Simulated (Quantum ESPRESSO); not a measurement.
# Core-hole calculation of the O K edge in TiO2 (Rutile, P4_2/mnm), part 2 of 4

What does one-electron theory with a core hole give for the O K edge of TiO2 (Rutile, P4_2/mnm)?

Quantum ESPRESSO 7.5; X-ray absorption near-edge structure, plane-wave PAW PBE, one-electron final states by a Lanczos continued fraction.

So far. Step 2 (The field without a hole): The mesh shows a gap of 1.90 eV, so the hole is first treated in a charged cell, without the excited electron. Step 3 (Spectrum without a core hole, O atom 3): Main maxima below 24 eV (height): 1.5 eV (1.71), 4.5 eV (2.12), 10.1 eV (0.94), 13.5 eV (1.70) and 16.2 eV (1.77). A K edge sees empty p states; the first features are O p mixed into the empty d states of the Ti neighbours, and the broad ones above probably into the cations' higher empty bands.

## 6. The atom with a core hole

Level of this step: all-electron atom with a core hole and its PAW potential, PBE, scalar-relativistic (Quantum ESPRESSO).

The frozen core must hold the hole, so the absorber gets a data set of its own.

File O.pbe-n-kjpaw-1sch.ld1.in:

```
&input
   title='O', zed=8., rel=1, iswitch=3, dft='PBE',
   config='1s1 2s2 2p5'
/
&inputp
   file_pseudopw='O.pbe-n-kjpaw-1sch.UPF', author='',
   lpaw=.true.,
   pseudotype=3,
   lloc=-1,
   rcloc=1.1,
   which_augfun='PSQ',
   rmatch_augfun_nc=.true.,
   nlcc=.true.,
   new_core_ps=.true.,
   rcore=0.7,
   tm=.true.,
   zval=7,
   lgipaw_reconstruction=.true., use_paw_as_gipaw=.true.
/
4
2S  1  0  2.00  0.00  1.00  1.30  0.0
2S  1  0  0.00  1.00  1.00  1.30  0.0
2P  2  1  5.00  0.00  0.90  1.35  0.0
2P  2  1  0.00  0.05  0.90  1.35  0.0
```

Launch:

```sh
> ld1.x < O.pbe-n-kjpaw-1sch.ld1.in > O.pbe-n-kjpaw-1sch.ld1.out
```

The log of the run:

```text
     [... banner and references ...]
PAW data will be used for GIPAW calculation
     --------------------------- All-electron run ----------------------------

     O
     scalar relativistic calculation

     atomic number is  8.00
     dft =PBE   lsd =0 sic =0 latt =0  beta=0.20 tr2=1.0E-14
     Exchange-correlation= PBE
                           (   1   4   3   4   0   0   0)
     mesh =1095 r(mesh) =  99.04343 a.u. xmin = -7.00 dx = 0.01250
     1 Ry =  13.60569312 eV, c = 137.03599908

     n l     nl                  e(Ry)          e(Ha)          e(eV)
     1 0     1S 1( 1.00)       -42.2555       -21.1277      -574.9151
     2 0     2S 1( 2.00)        -1.9484        -0.9742       -26.5092
     2 1     2P 1( 5.00)        -0.8534        -0.4267       -11.6109

     final scf error:  9.0E-15 reached in  28 iterations

     Etot =    -110.691273 Ry,     -55.345636 Ha,   -1506.031488 eV

     Ekin =     110.377054 Ry,      55.188527 Ha,    1501.756329 eV
     Encl =    -271.747232 Ry,    -135.873616 Ha,   -3697.309445 eV
     Eh   =      64.143532 Ry,      32.071766 Ha,     872.717207 eV
     Exc  =     -13.464627 Ry,      -6.732313 Ha,    -183.195579 eV

     normalization and overlap integrals

     s(1S/1S) =  1.000000  <r> =   0.1922  <r2> =    0.0497  r(max) =   0.1266
     s(1S/2S) = -0.000243
     s(2S/2S) =  1.000000  <r> =   1.0648  <r2> =    1.3830  r(max) =   0.8151
     s(2P/2P) =  1.000000  <r> =   1.0977  <r2> =    1.6069  r(max) =   0.7104

     ------------------------ End of All-electron run ------------------------

     --------------------- Generating PAW atomic setup --------------------

      Generating local potential from pseudized AE potential:
      Matching radius rcloc =   1.1000

[...]
(   1   4   3   4   0   0   0)
     mesh =1095 r(mesh) =  99.04343 a.u. xmin = -7.00 dx = 0.01250
     1 Ry =  13.60569312 eV, c = 137.03599908

     n l     nl                  e(Ry)          e(Ha)          e(eV)
[...]
final scf error:  9.0E-15 reached in  28 iterations

     Etot =    -110.691273 Ry,     -55.345636 Ha,   -1506.031488 eV

     Ekin =     110.377054 Ry,      55.188527 Ha,    1501.756329 eV
     Encl =    -271.747232 Ry,    -135.873616 Ha,   -3697.309445 eV
     Eh   =      64.143532 Ry,      32.071766 Ha,     872.717207 eV
     Exc  =     -13.464627 Ry,      -6.732313 Ha,    -183.195579 eV

     normalization and overlap integrals

     s(1S/1S) =  1.000000  <r> =   0.1922  <r2> =    0.0497  r(max) =   0.1266
     s(1S/2S) = -0.000243
     s(2S/2S) =  1.000000  <r> =   1.0648  <r2> =    1.3830  r(max) =   0.8151
     s(2P/2P) =  1.000000  <r> =   1.0977  <r2> =    1.6069  r(max) =   0.7104

     ------------------------ End of All-electron run ------------------------

     ---------------------- Testing the pseudopotential ----------------------

     O
     scalar relativistic calculation

     atomic number is  8.00   valence charge is  7.00
     dft = SLA  PW   PBX  PBC   lsd =0 sic =0 latt =0  beta=0.20 tr2=1.0E-14
     mesh =1095 r(mesh) =  99.04343 xmin = -7.00 dx = 0.01250

     n l     nl             e AE (Ry)        e PS (Ry)    De AE-PS (Ry)
     1 0     2S   1( 2.00)       -1.94839       -1.94839        0.00000
     2 1     2P   1( 5.00)       -0.85338       -0.85339        0.00001

     eps = 6.0E-18  iter =  4

     Etot =    -110.691273 Ry,     -55.345636 Ha,   -1506.031488 eV
     Etotps =   -51.563652 Ry,     -25.781826 Ha,    -701.559225 eV

     Ekin =      48.398334 Ry,      24.199167 Ha,     658.492884 eV
     Encl =    -128.343327 Ry,     -64.171663 Ha,   -1746.199920 eV
     Ehrt =      41.845963 Ry,      20.922981 Ha,     569.343330 eV
     Ecxc =     -13.464622 Ry,      -6.732311 Ha,    -183.195520 eV
     (Ecc =      -0.076871 Ry,      -0.038436 Ha,      -1.045890 eV)

     ---------------------- End of pseudopotential test ----------------------
```

Wall time 0.63 s (1 MPI rank of Arm Neoverse V2, shared host); peak memory 0.12 GiB.

Removing the core electron and adding it to the valence shell costs the free atom 534.9 eV.

## 7. Supercell with FCH, O atom 3

The holes are 5.5 Å apart. The excited electron is left out and a uniform background balances the charge.

File scf.in:

```
&control
   calculation='scf', prefix='x', pseudo_dir='../pp', outdir='tmp', tprnfor=.true.
/
&system
   ibrav=0, nat=12, ntyp=3, nbnd=52
   ecutwfc=52, ecutrho=560
   occupations='fixed'
   tot_charge=1
/
&electrons
   conv_thr=1.2e-07, electron_maxstep=120
   mixing_beta=0.5
/
ATOMIC_SPECIES
Ti 1.0 Ti.pbe-spn-kjpaw.UPF
Oh 1.0 O.pbe-n-kjpaw-1sch.UPF
O 1.0 O.pbe-n-kjpaw.UPF
CELL_PARAMETERS angstrom
  4.59220000 0.00000000 2.95740000
  0.00000000 4.59220000 2.95740000
  -4.59220000 0.00000000 2.95740000
ATOMIC_POSITIONS crystal
Ti   0.25000000 0.50000000 0.75000000
Ti   0.75000000 0.50000000 0.25000000
Ti   0.00000000 0.00000000 0.00000000
Ti   0.50000000 0.00000000 0.50000000
Oh   0.55496000 0.19504000 0.75000000
O    0.05496000 0.19504000 0.25000000
O    0.00000000 0.69504000 0.30496000
O    0.50000000 0.69504000 0.80496000
O    0.94504000 0.80496000 0.75000000
O    0.44504000 0.80496000 0.25000000
O    0.00000000 0.30496000 0.69504000
O    0.50000000 0.30496000 0.19504000
K_POINTS automatic
4 4 4 0 0 0
```

Launch:

```sh
> OMP_NUM_THREADS=1 mpirun --oversubscribe --bind-to none -np 8 pw.x -nk 8 -in scf.in > scf.out
```

The log of the run:

```text
     [... banner and references ...]
[banner, memory and clock lines left out]
using ibrav=0 with symmetry is DISCOURAGED, use correct ibrav instead

     G-vector sticks info

     bravais-lattice index     =            0
     lattice parameter (alat)  =      10.3219  a.u.
     unit-cell volume          =     841.7406 (a.u.)^3
     number of atoms/cell      =           12
     number of atomic types    =            3
     number of electrons       =        96.00
     number of Kohn-Sham states=           52
     kinetic-energy cutoff     =      52.0000  Ry
     charge density cutoff     =     560.0000  Ry
     scf convergence threshold =      1.2E-07
     mixing beta               =       0.5000
     number of iterations used =            8  plain     mixing
     Exchange-correlation= SLA  PW   PBX  PBC
                           (   1   4   3   4   0   0   0)

     celldm(1)=  10.321869  celldm(2)=   0.000000  celldm(3)=   0.000000
     celldm(4)=   0.000000  celldm(5)=   0.000000  celldm(6)=   0.000000

     crystal axes: (cart. coord. in units of alat)
               a(1) = (   0.840739   0.000000   0.541440 )
               a(2) = (   0.000000   0.840739   0.541440 )
               a(3) = (  -0.840739   0.000000   0.541440 )

     reciprocal axes: (cart. coord. in units 2 pi/alat)
               b(1) = (  0.594715 -0.594715  0.923463 )
               b(2) = (  0.000000  1.189429 -0.000000 )
               b(3) = ( -0.594715 -0.594715  0.923463 )

     PseudoPot. #1 for Ti:     Pseudo is Projector augmented-wave + core cor, Zval = 12.0

     ../pp/O.pbe-n-kjpaw-1sch.UPF
     Pseudo is Projector augmented-wave + core cor, Zval =  7.0
     Shape of augmentation charge: PSQ
[...]
estimated scf accuracy    <       0.00000019 Ry

     iteration # 31     ecut=    52.00 Ry     beta= 0.50
     Davidson diagonalization with overlap
     ethr =  1.97E-10,  avg # of iterations =  7.7

     End of self-consistent calculation

          k = 0.0000 0.0000 0.0000 (  5277 PWs)   bands (ev):

   -47.9708 -47.9290 -47.8670 -47.5392 -24.5977 -24.2792 -24.2773 -24.2189
   -24.1580 -24.1476 -24.0839 -24.0322 -24.0202 -23.7565 -23.7562 -23.7549
   -12.3628  -8.7000  -7.7407  -7.6322  -7.5311  -7.3436  -7.1368  -7.0131
     1.2895   1.8317   2.4723   3.6831   4.3369   4.5366   4.6758   4.9668
     5.2327   5.4354   5.6055   5.6371   5.9616   6.5586   6.6812   6.8597
     7.1590   7.9801   7.9881   8.3437   8.4778   8.6052   8.7657   9.1507
    10.9301  11.3072  11.4772  11.6915

     [... bands of 17 further k-points ...]

     highest occupied, lowest unoccupied level (ev):     9.1507   10.8927

!    total energy              =   -1080.60592384 Ry
     total all-electron energy =     -7997.353416 Ry
     estimated scf accuracy    <       0.00000009 Ry

     The total energy is the sum of the following terms:
     one-electron contribution =    -252.15349743 Ry
     hartree contribution      =     177.33413019 Ry
     xc contribution           =    -134.90247866 Ry
     ewald contribution        =    -538.00621392 Ry
     one-center paw contrib.   =    -332.87786401 Ry

     convergence has been achieved in  31 iterations

     Forces acting on atoms (cartesian axes, Ry/au):

     atom    1 type  1   force =    -0.08048108    0.08048108    0.00000000
     atom    2 type  1   force =     0.00598934   -0.00598934    0.00000000
     atom    3 type  1   force =     0.05774413   -0.05774413    0.11684202
[...]
atom   11 type  3   force =    -0.00740903   -0.01083023    0.00596403
     atom   12 type  3   force =    -0.00740903   -0.01083023   -0.00596403

     Total force =     0.238044     Total SCF correction =     0.000378

     XML data file, charge density, pseudopotentials, collected wavefunctions
```

The job ended after 90 s (8 MPI ranks; peak memory 0.24 GiB).

Energy with the hole: -108809.536 eV, cores included.

(Continued in part 3 of 4.)

[Banner, clock and machine lines of the logs are left out without a mark of their own.]

[Logs are printed without paths, hosts, clocks, repeated set-up lines and the standing remarks that a program may print on its own settings, such as how far it seeks lower states.]

[Hosts, paths, dates, database ids (printed as entryN), source tags and the programs' standing remarks are cut or masked in the printed files.]

[Lists of maxima count a maximum above −3 eV only where it reaches 4 % of the highest in the window and stands out from its surroundings by 2 % of it (1.5 % where it reaches 55 %); shoulders and weaker maxima are passed over, and of the rest the first, up to two pre-edge ones and the few strongest are named.]
